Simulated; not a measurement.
# Convergence of a linear-scaling basis for fluorite-type CaF2, an end member of the CaF2–CdF2 series (96 atoms), part 2 of 2

Wanted: errors and times of a linear-scaling basis for fluorite-type CaF2, an end member of the CaF2–CdF2 series (96 atoms). A setting counts as converged where the r.m.s. difference of forces stays under 1 % of the r.m.s. force.

Kohn-Sham DFT, PBE, PAW (set soft_2), plane waves.

The cell: 32 Ca and 64 F. Sampling is at Γ alone, for a cell whose shortest periodic width is 11 Å.

So far. Step 4 (Support functions medium): Forces differ from the reference by 0.51 meV/Å r.m.s., 0.067 % of their size, well within a tolerance of 1 %; the energy by -5.2 meV/atom. Step 8 (Changed: scf.occupations.method = "cold" and …): Forces differ from the reference by 0.007 meV/Å r.m.s., 0.001 % of their size, well within a tolerance of 1 %.

## 10. The reference in detail (continued)

Valence density in the ac plane at fractional y = 0.115, with atoms of F within 0.2 Å of it. It is the smooth field of the valence electrons, not physical close to the nuclei.

Ten even steps from '_' (0 e/Å³) to '@' (11 e/Å³), each cell a mean:
```
______________________________________________________________
______--==..__________::::____________....__________....______
____..##@@--________::%%%%::________--##++..______..==##--____
______::--..________..====..________--##++..________--++::____
______________________________________..______________________
______________________________________________________________
______________________________________________________________
______..::..________..::..__________::--::__________..::..____
____..++%%==________--%%##..______..**@@==__________==%%==____
______--++::________::**==..________::--..__________--**--____
______________________________________________________________
______________________________________________________________
______________________________________________________________
____..::::______________..__________....____________::::______
____--@@##..________..==**--______..**##--________::%%##::____
____::++==..________..==##--______..++##--________..++==..____
______________________....____________..______________________
______________________________________________________________
______________________________________________________________
______....__________::++--__________..::..__________..::..____
____::####::________==@@++..________++@@++..______..++@@==____
____..++**..________..::..__________--++--__________::==::____
______________________________________________________________
______________________________________________________________
```
Columns run along a (10.9 Å), rows up along c (10.9 Å). Atoms in or near the plane, at fractional coordinates: F at (0.12, 0.12), F at (0.36, 0.15), F at (0.39, 0.36), F at (0.11, 0.38), F at (0.13, 0.63), F at (0.37, 0.62), F at (0.38, 0.88), F at (0.13, 0.89), F at (0.62, 0.13), F at (0.88, 0.13), F at (0.86, 0.38), F at (0.61, 0.37), F at (0.62, 0.64), F at (0.88, 0.62) and more.

Mean Löwdin charges: Ca +1.74, F -0.77 e (they miss 0.88 % of the electrons, so they add up to more than the cell's charge). Mean Bader charges: Ca +1.66, F -0.83 e.

## 11. Structure statistics

These statistics describe the geometry on which the runs were made.

Density 3.18 g/cm³, 13.59 Å³ an atom.

g(r), total and by pair (bins of 0.2 Å):

| r (Å) | total | F-F | F-Ca | Ca-Ca |
| --- | --- | --- | --- | --- |
| 1.90 | 0.03 | 0.00 | 0.07 | 0.00 |
| 2.10 | 0.49 | 0.00 | 1.11 | 0.00 |
| 2.30 | 2.74 | 0.09 | 6.08 | 0.00 |
| 2.50 | 2.23 | 1.15 | 3.87 | 0.00 |
| 2.70 | 1.79 | 3.52 | 0.51 | 0.00 |
| 2.90 | 0.71 | 1.59 | 0.00 | 0.00 |
| 3.10 | 0.09 | 0.19 | 0.00 | 0.00 |
| 3.30 | 0.00 | 0.00 | 0.00 | 0.00 |
| 3.50 | 0.10 | 0.22 | 0.00 | 0.00 |
| 3.70 | 1.43 | 2.12 | 0.00 | 4.36 |
| 3.90 | 2.18 | 3.10 | 0.00 | 7.21 |
| 4.10 | 0.66 | 1.09 | 0.01 | 1.48 |
| 4.30 | 0.61 | 0.01 | 1.35 | 0.00 |
| 4.50 | 2.62 | 0.44 | 5.46 | 0.00 |
| 4.70 | 1.83 | 1.62 | 2.50 | 0.00 |
| 4.90 | 0.41 | 0.75 | 0.17 | 0.00 |
| 5.10 | 0.06 | 0.12 | 0.00 | 0.08 |
| 5.30 | 0.31 | 0.46 | 0.00 | 0.92 |
| 5.50 | 0.63 | 0.89 | 0.02 | 2.01 |
| 5.70 | 0.43 | 0.28 | 0.63 | 0.25 |
| 5.90 | 1.80 | 1.12 | 2.94 | 0.00 |
| 6.10 | 2.06 | 2.81 | 1.82 | 0.00 |
| 6.30 | 0.63 | 1.31 | 0.08 | 0.05 |
| 6.50 | 0.68 | 1.07 | 0.01 | 1.78 |
| 6.70 | 1.70 | 2.39 | 0.05 | 5.54 |
| 6.90 | 0.96 | 0.76 | 1.07 | 1.34 |
| 7.10 | 1.36 | 0.06 | 3.00 | 0.00 |
| 7.30 | 0.45 | 0.02 | 0.99 | 0.00 |

Bonds by pair of elements; cutoffs follow the first minimum of g(r), held within bounds set by covalent radii, and pairs that aren't listed don't count as bonded:

| pair A-B | cutoff (Å) | bonds | mean length (Å) | spread (Å) | shortest (Å) | B about A | A about B |
| --- | --- | --- | --- | --- | --- | --- | --- |
| F-Ca | 3.08 | 256 | 2.37 | 0.13 | 1.94 | 4 | 8 |

How many atoms have how many bonded neighbours:

| element | mean | 4 | 8 |
| --- | --- | --- | --- |
| Ca | 8 | 0 | 32 |
| F | 4 | 64 | 0 |

For some of the pairs, g(r) has its first main peak near 2.73 Å (F-F), 2.36 Å (F-Ca) and 3.87 Å (Ca-Ca). With the cutoffs above, all Ca atoms have 8 and all F atoms have 4 bonded neighbours.

The surroundings of Ca28, which bears the longest force, nearest first, numbered as they follow in the input and with coordinates relative to it.

| atom | x | y | z | distance (Å) | bonds | Löwdin charge (e) | Fx | Fy | Fz (eV/Å) |
| --- | --- | --- | --- | --- | --- | --- | --- | --- | --- |
| Ca28 | 0.00 | 0.00 | 0.00 | 0.00 | 8 | 1.75 | -2.66 | 1.78 | -2.30 |
| F36 | 1.15 | -1.02 | 1.18 | 1.94 | 4 | -0.76 | 1.88 | -2.57 | 1.84 |
| F29 | 1.24 | 1.44 | 1.06 | 2.17 | 4 | -0.77 | 0.29 | 0.76 | 0.70 |
| F80 | -1.50 | -1.17 | 1.30 | 2.30 | 4 | -0.76 | 0.74 | -0.96 | -0.54 |
| F26 | 1.36 | -1.26 | -1.49 | 2.38 | 4 | -0.77 | -0.69 | 0.47 | -0.28 |
| F75 | -1.57 | 1.31 | 1.26 | 2.40 | 4 | -0.77 | 1.33 | 1.39 | -0.96 |
| F78 | -1.56 | -1.30 | -1.40 | 2.47 | 4 | -0.77 | 0.41 | 0.00 | -0.56 |
| F33 | 1.25 | 1.61 | -1.61 | 2.60 | 4 | -0.77 | 0.31 | -0.72 | -0.03 |
| F83 | -1.47 | 1.49 | -1.64 | 2.66 | 4 | -0.77 | -0.51 | -0.08 | 0.43 |

The column of bonds counts only the pairs F-Ca within 3.08 Å; other neighbours, such as metal atoms beside each other in a compound, aren't counted, and periodic images can show an atom twice.

## 12. Summary of results

```yaml
free_energy_per_atom: -1146.5219 eV/atom
density: 3.181 g/cm³
pressure: 4.79 GPa
r_m_s_force_component: 0.7614 eV/Å
spacing_of_highest_filled_and_lowest_empty_level: 6.343 eV
wall_time_of_the_4_dft_runs: 3.4 min
```

What this shows: Against plane waves at 420 eV, the forces differ by 0.51 meV/Å (0.067 %) with support functions medium. Differences between support functions and plane waves include what basis error the plane-wave run still has.

Between filled and empty levels lie 6.34 eV at Γ alone; the mesh holds the band edges only if they fold onto it, so the gap at this level can be narrower or closed, while semilocal functionals tend to narrow gaps against experiment. With the cutoffs above, all Ca atoms have 8 and all F atoms have 4 bonded neighbours.

Caveats: The geometry was built by rule, was displaced at random and isn't relaxed at this level: its force components are 0.76 eV/Å r.m.s. The pressure of 4.8 GPa belongs to a cell and atoms that aren't relaxed at this level.

Wall times in the study that this comes from, which may hold more runs than are used here (CaF2, 96 atoms, k-mesh 1×1×1), all on 8 threads of Intel Xeon Platinum 8488C (Sapphire Rapids), shared host:

| run | level | cutoff | runs | wall time |
| --- | --- | --- | --- | --- |
| SCF and DOS | PBE | 420 eV | 2 | 10 to 69 s each |
| SCF | PBE, low-accuracy support functions | 420 eV | 1 | 53 s |
| SCF | PBE, medium-accuracy support functions | 631 eV | 1 | 72 s |

[Logs are printed without paths, hosts, clocks, repeated set-up lines and the standing remarks that a program may print on its own settings, such as how far it seeks lower states.]

[Hosts, paths, dates, database ids (printed as entryN), source tags and the programs' standing remarks are cut or masked in the printed files.]
